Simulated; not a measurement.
# Gaps and decay in GaN/AlN stacks, part 2 of 3

How do the layer thicknesses change the gap of GaN/AlN? The crystals are GaN zinc blende(001) and AlN zinc blende(001), on a common net of side 3.164 Å (-1.7 % and +1.7 % against typed lattice constants near PBE's). Layer spacings come from each crystal relaxed along the normal on that net, and the joins take bond lengths estimated from both crystals. The stacks are then relaxed. The first steps treat the bulk crystals alone. LDA has lattice constants of its own, so the true strain differs.

LDA DFT, plane waves, PAW files (the session's first sound run).

So far, gap on path (eV): step 3 (band edges, strain -0.0166, crystal GaN zinc blende(001)) 1.90; step 5 (the bulk crystal and its band edges, strain 0.0169, crystal AlN zinc blende(001)) 2.91; step 7 (band edges of the superlattice, atomic layers of each crystal 2×2, k-mesh 8×8×6) 2.99.

### Step 8. Minibands and complex bands along the stacking, atomic layers of each crystal 2×2, k-mesh 8×8×6

This step: LDA DFT, plane waves, PAW files; complex bands by layer matching along the plane's normal.

The whole cell is now the period, so open channels are minibands and Im kz is the decay through the stack.

File input.yaml:

```yaml
crystal:
  lattice:
    - [3.164, 0.0, 0.0]
    - [0.0, 3.164, 0.0]
    - [0.0, 0.0, 4.3095153978]
  atoms:
    - { symbol: Ga, position: [0.0, 0.0, 0.0025583154] }
    - { symbol: "N", position: [0.5, 0.0, 0.2630480991] }
    - { symbol: Al, position: [0.5, 0.5, 0.5026223862] }
    - { symbol: "N", position: [0.0, 0.5, 0.7421077415] }
kpoints:
  mp_grid: { grid: [8, 8, 6] }
scf:
  occupations: { method: fixed }
  max_iter: 120
hamiltonian:
  xc: lda
output:
  eigenvalues: true
  transmission:
    leads: [[0, 0]]
    kpoints: [[0.0, 0.0], [0.5, 0.0]]
    e_range: [-1.5, 4.49]
    de: 0.09
```

On the command line:

```console
$ dft run input.yaml --threads 4 --pin off --max-ram 10240MiB --backend cpu --events-out ev --progress --plain --runs-dir out
```

Elapsed: 1.4 s, on 4 threads of AMD EPYC 9R45, shared host; peak memory 0.45 GiB.

This step gave:

```
decay constant at the filling level, zone centre          : 0.2528 Å⁻¹
decay constant at the filling level, slowest listed point : 0.2528 Å⁻¹
```

Lower lead, k parallel (0, 0); values up to 1.5 1/Å, a degenerate pair printed once or twice; energies at which all values exceed this have no row. The Im kz of the slowest decaying states by energy, zero at the highest filled level on the SCF mesh:

```
energy (eV)  decay 1 (Å⁻¹)  decay 2 (Å⁻¹)  decay 3 (Å⁻¹)  decay 4 (Å⁻¹)
    -1.5000         0.0993          0.100          0.776              -
    -1.2300         0.0946         0.0953          0.752              -
    -0.9600          0.727              -              -              -
    -0.7800          0.711              -              -              -
    -0.5100          0.686              -              -              -
    -0.2400          0.660              -              -              -
     0.0300         0.0968         0.0969          0.101          0.634
     0.2100          0.151          0.243          0.243          0.616
     0.4800          0.196          0.355          0.355          0.588
     0.7500          0.224          0.432          0.432          0.559
     1.0200          0.241          0.491          0.491          0.529
     1.2900          0.251          0.496          0.538          0.538
     1.4700          0.253          0.473          0.565          0.566
     1.7400          0.250          0.435          0.601          0.601
     2.0100          0.241          0.395          0.631          0.631
     2.2800          0.222          0.349          0.657          0.657
     2.4600          0.202          0.316          0.673          0.673
     2.7300          0.154          0.261          0.693          0.694
     3.0000          0.201          0.711          0.712           1.13
     3.2700          0.123          0.727          0.727           1.09
     3.5400          0.741          0.741           1.05              -
     3.7200          0.749          0.749           1.03              -
     3.9900          0.759          0.759          0.988              -
     4.2600          0.768          0.768          0.946              -
```

Lower lead, k parallel (0, 0). Table of Re kz of states that move upwards by energy, zero at the highest filled level on the SCF mesh:

```
energy (eV)  channel 1 (Å⁻¹)  channel 2 (Å⁻¹)  channel 3 (Å⁻¹)
      -1.50           -0.436                -                -
      -1.23           -0.374                -                -
      -0.96           -0.617           -0.616           -0.312
      -0.69           -0.491           -0.491           -0.247
      -0.33           -0.321           -0.321           -0.145
      -0.06           -0.130           -0.130                -
       0.03                -                -                -
       0.21                -                -                -
       0.48                -                -                -
       0.75                -                -                -
       1.02                -                -                -
       1.29                -                -                -
       1.65                -                -                -
       1.92                -                -                -
       2.19                -                -                -
       2.46                -                -                -
       2.73                -                -                -
       3.00           0.0395                -                -
       3.27            0.185                -                -
       3.63            0.137            0.291                -
       3.90            0.218            0.356                -
       4.17            0.283            0.415                -
       4.44            0.344            0.471                -
```

Lower lead, k parallel (0.5, 0); values up to 1.5 1/Å, a degenerate pair printed once or twice; energies at which all values exceed this have no row. Table of Im kz of the slowest decaying states by energy, zero at the highest filled level on the SCF mesh:

```
energy (eV)  decay 1 (Å⁻¹)  decay 2 (Å⁻¹)  decay 3 (Å⁻¹)  decay 4 (Å⁻¹)
     -1.500          0.733          0.986           1.35              -
     -0.960          0.404          0.602           1.29              -
     -0.510          0.180          0.412          0.958           1.25
      0.030          0.210          0.315          0.661           1.07
      0.480          0.283          0.384          0.741           1.11
      1.020          0.338          0.443          0.794           1.08
      1.470          0.367          0.478          0.818           1.03
      2.010          0.387          0.508          0.833          0.972
      2.460          0.393          0.523          0.838          0.921
      3.000          0.387          0.530          0.835          0.858
      3.540          0.365          0.526          0.795          0.826
      3.990          0.332          0.513          0.740          0.814
```

At the listed wavevectors the last open channel is at -0.06 eV and the next at +3.00 eV on the grid. At +1.47 eV, the grid energy nearest the filling level (the middle of the gap on the SCF mesh), the slowest state at the listed wavevectors decays with κ = 0.253 Å⁻¹, its amplitude falling by e over 4.0 Å.

### Step 9. Relaxing the interfaces, stack GaN 4 / AlN 2, atomic layers of each crystal 4×2

This step: LDA DFT, plane waves, PAW files.

System of this step: GaN (4) / AlN (2). The cell holds 6 atoms: 2 Ga, 3 N and 1 Al. Cell: a = 3.164 Å, b = 3.164 Å, c = 6.899 Å, α = 76.7°, β = 76.7°, γ = 90.0°. Regions: 0: GaN, 4 atoms (2 Ga and 2 N); 1: AlN, 2 atoms (1 Al and 1 N). The structure's axis is c.

File input.yaml:

```yaml
crystal:
  lattice:
    - [3.164, 0.0, 0.0]
    - [0.0, 3.164, 0.0]
    - [1.582, 1.582, 6.5265826233]
  atoms:
    - { symbol: Ga, position: [0.0, 0.0, 0.0] }
    - { symbol: "N", position: [0.4150754938, -0.0849245062, 0.1698490124] }
    - { symbol: Ga, position: [0.3301509876, 0.3301509876, 0.3396980247] }
    - { symbol: "N", position: [-0.2547735186, 0.2452264814, 0.5095470371] }
    - { symbol: Al, position: [-0.3366417559, -0.3366417559, 0.6732835118] }
    - { symbol: "N", position: [0.0832291363, -0.4167708637, 0.8335417275] }
kpoints:
  mp_grid: { grid: [8, 8, 4] }
scf:
  occupations: { method: fixed }
  max_iter: 120
hamiltonian:
  xc: lda
output:
  eigenvalues: false
  forces: true
relax:
  f_tol: 0.02
  max_steps: 40
```

It took 4.7 s on 4 threads; peak memory 0.55 GiB; 18 s of CPU time.

The steps of the relaxation:

```
step  energy less that of the first step (eV)  largest force component (eV/Å)
   1                                   0.0000                          0.5589
   2                                  -0.0135                          0.2693
   3                                  -0.0170                          0.0048
   4                                  -0.0170                          0.0045
```

The atoms that moved most (Å):

```
atom     dx     dy      dz  length
  N6  0.000  0.000  -0.028   0.028
  N4  0.000  0.000   0.021   0.021
 Al5  0.000  0.000  -0.015   0.015
 Ga3  0.000  0.000   0.010   0.010
  N2  0.000  0.000   0.007   0.007
```

Final coordinates:

```xyz
6
Lattice="3.1640 0.0000 0.0000 0.0000 3.1640 0.0000 1.5820 1.5820 6.5266" Properties=species:S:1:pos:R:3 pbc="T T T"
Ga    0.0000    0.0000    0.0044
N     1.5820    0.0000    1.1158
Ga    1.5820    1.5820    2.2274
N     0.0000    1.5820    3.3468
Al    0.0000    0.0000    4.3794
N     1.5820    0.0000    5.4117
```

This step gave:

```
free energy  : -9053.9561 eV
Fermi energy : 8.735 eV
```

The largest force component on a free atom ends at 0.0045 eV/Å.

### Step 10. Band edges of the superlattice, atomic layers of each crystal 4×2, k-mesh 8×8×4

Another period, with its own band edges.

File input.yaml:

```yaml
crystal:
  lattice:
    - [3.164, 0.0, 0.0]
    - [0.0, 3.164, 0.0]
    - [1.582, 1.582, 6.5265826233]
  atoms:
    - { symbol: Ga, position: [-0.0003409707, -0.0003396868, 0.0006803022] }
    - { symbol: "N", position: [0.4145159289, -0.0854842911, 0.1709683131] }
    - { symbol: Ga, position: [0.3293617221, 0.3293630323, 0.3412755274] }
    - { symbol: "N", position: [-0.2564009125, 0.2435980582, 0.5128025794] }
    - { symbol: Al, position: [-0.3355078419, -0.3355081186, 0.6710160447] }
    - { symbol: "N", position: [0.0854124173, -0.4145886507, 0.8291765467] }
kpoints:
  mp_grid: { grid: [8, 8, 4] }
  band_path: { path: [VBM, CBM], npoints: 24 }
scf:
  occupations: { method: fixed }
  max_iter: 120
hamiltonian:
  xc: lda
output:
  eigenvalues: true
  write_potential: true
  write_density: true
  volumetric_format: npy
```

Wall time 9.3 s (4 threads); peak memory 0.51 GiB.

Numbers from this step:

* gap on the k-mesh: 2.609 eV
* gap on path: 2.609 eV, by band count; negative where bands overlap
* edge places on path: 0, 0.01463 1/A along the path

The electronic bands at the labelled points (eV, zero at the Fermi level (highest filled level under fixed occupations); v1 is the highest filled band, c1 the lowest empty one):

```
  point     v4    v3    v2    v1    c1    c2    c3    c4
    VBM  -1.93  0.00  0.00  0.00  2.61  4.48  4.52  7.20
halfway  -1.93  0.00  0.00  0.00  2.61  4.48  4.51  7.20
    CBM  -1.93  0.00  0.00  0.00  2.61  4.48  4.51  7.20
```

The searched edges give 2.61 eV, as on the mesh.

Between step 7 and this run (6 atoms and atomic layers of each crystal 4×2) the value for the gap on path moves from 2.99 eV to 2.61 eV.

### Step 11. Minibands and complex bands along the stacking, atomic layers of each crystal 4×2, k-mesh 8×8×4

This step: LDA DFT, plane waves, PAW files; complex bands by layer matching along the plane's normal.

Changes to input.yaml since step 10:

```diff
@@ -14,3 +14,2 @@
   mp_grid: { grid: [8, 8, 4] }
-  band_path: { path: [VBM, CBM], npoints: 24 }
 scf:
@@ -22,4 +21,6 @@
   eigenvalues: true
-  write_potential: true
-  write_density: true
-  volumetric_format: npy
+  transmission:
+    leads: [[0, 0]]
+    kpoints: [[0.0, 0.0], [0.5, 0.0]]
+    e_range: [-1.5, 4.11]
+    de: 0.08
```

The job ended after 3 s (4 threads; peak memory 0.52 GiB).

Numbers from this step:

```
decay constant at the filling level, zone centre          : 0.1991 Å⁻¹
decay constant at the filling level, slowest listed point : 0.1991 Å⁻¹
```

Lower lead, k parallel (0, 0); values up to 1.5 1/Å, a degenerate pair printed once or twice; energies at which all values exceed this have no row. Table of Im kz of the slowest decaying states by energy, zero at the highest filled level on the SCF mesh:

```
energy (eV)  decay 1 (Å⁻¹)  decay 2 (Å⁻¹)  decay 3 (Å⁻¹)  decay 4 (Å⁻¹)
    -1.5000          0.839              -              -              -
    -1.2600          0.815              -              -              -
    -1.0200          0.791              -              -              -
    -0.7800         0.0855         0.0857          0.768              -
    -0.4600          0.736              -              -              -
    -0.2200          0.712              -              -              -
     0.0200         0.0394         0.0788         0.0791          0.688
     0.2600          0.123          0.260          0.260          0.663
     0.5000          0.160          0.350          0.350          0.637
     0.7400          0.182          0.416          0.416          0.610
     0.9800          0.194          0.467          0.467          0.582
     1.2200          0.199          0.510          0.510          0.553
     1.4600          0.197          0.521          0.545          0.546
     1.7800          0.185          0.475          0.586          0.586
     2.0200          0.166          0.437          0.611          0.611
     2.2600          0.135          0.395          0.634          0.634
     2.5000         0.0798          0.346          0.654          0.654
     2.7400          0.287          0.671          0.671           1.17
     2.9800          0.208          0.687          0.687           1.13
     3.2200          0.700          0.700           1.10              -
     3.4600         0.0591          0.712          0.712           1.06
     3.7800          0.726          0.726           1.01              -
     4.0200          0.734          0.734          0.972              -
```

Lower lead, k parallel (0, 0). Table of Re kz of states that move upwards by energy, zero at the highest filled level on the SCF mesh:

```
energy (eV)  channel 1 (Å⁻¹)  channel 2 (Å⁻¹)  channel 3 (Å⁻¹)
      -1.50           -0.478            0.231            0.231
      -1.34           -0.400            0.295            0.295
      -1.10           -0.338            0.398            0.399
      -0.94           -0.301                -                -
      -0.70           -0.247                -                -
      -0.54           -0.450           -0.450           -0.209
      -0.38           -0.345           -0.345           -0.169
      -0.14           -0.198           -0.198          -0.0966
       0.02                -                -                -
       0.26                -                -                -
       0.42                -                -                -
       0.66                -                -                -
       0.82                -                -                -
       0.98                -                -                -
       1.22                -                -                -
       1.38                -                -                -
       1.62                -                -                -
       1.78                -                -                -
       1.94                -                -                -
       2.18                -                -                -
       2.34                -                -                -
       2.58                -                -                -
       2.74           0.0921                -                -
       2.98            0.164                -                -
       3.14            0.206                -                -
       3.30           -0.342            0.260                -
       3.54                -                -                -
       3.70                -                -                -
       3.94           -0.150            0.330                -
       4.10           -0.103            0.366                -
```

Lower lead, k parallel (0.5, 0); values up to 1.5 1/Å, a degenerate pair printed once or twice; energies at which all values exceed this have no row. Im kz of the slowest decaying states against energy, zero at the highest filled level on the SCF mesh:

```
energy (eV)  decay 1 (Å⁻¹)  decay 2 (Å⁻¹)  decay 3 (Å⁻¹)  decay 4 (Å⁻¹)
      -1.50          0.807              -              -              -
      -1.26         0.0302          0.582              -              -
      -1.02          0.522           1.47              -              -
      -0.86          0.400           1.45              -              -
      -0.62          0.108          0.655           1.42              -
      -0.38          0.195          0.773           1.38              -
      -0.14          0.249          0.839          0.839           1.35
       0.02          0.277          0.869           1.33              -
       0.10          0.290          0.882           1.32              -
       0.26          0.312          0.904           1.30              -
       0.50          0.341          0.929           1.27              -
       0.74          0.364          0.947           1.24              -
       0.98          0.383          0.960           1.21              -
       1.22          0.399          0.970           1.18              -
       1.38          0.408          0.975           1.16              -
       1.62          0.419          0.980           1.12              -
       1.86          0.428          0.982           1.09              -
       2.10          0.433          0.983           1.06              -
       2.34          0.437          0.982           1.03              -
       2.50          0.437          0.981           1.01              -
       2.74          0.436          0.977          0.983              -
       2.98          0.432          0.952          0.973              -
       3.22          0.425          0.922          0.967              -
       3.46          0.415          0.891          0.960              -
       3.62          0.406          0.871          0.955              -
       3.86          0.390          0.390          0.840          0.947
       4.10          0.370          0.808          0.937              -
```

At the listed wavevectors the last open channel is at -0.06 eV and the next at +2.66 eV on the grid. At +1.30 eV, the grid energy nearest the filling level (the middle of the gap on the SCF mesh), the slowest state at the listed wavevectors decays with κ = 0.199 Å⁻¹, its amplitude falling by e over 5.0 Å.

(Part 2 of 3 ends here.)

[Logs are printed without paths, hosts, clocks, repeated set-up lines and the standing remarks that a program may print on its own settings, such as how far it seeks lower states.]

[Hosts, paths, dates, database ids (printed as entryN), source tags and the programs' standing remarks are cut or masked in the printed files.]
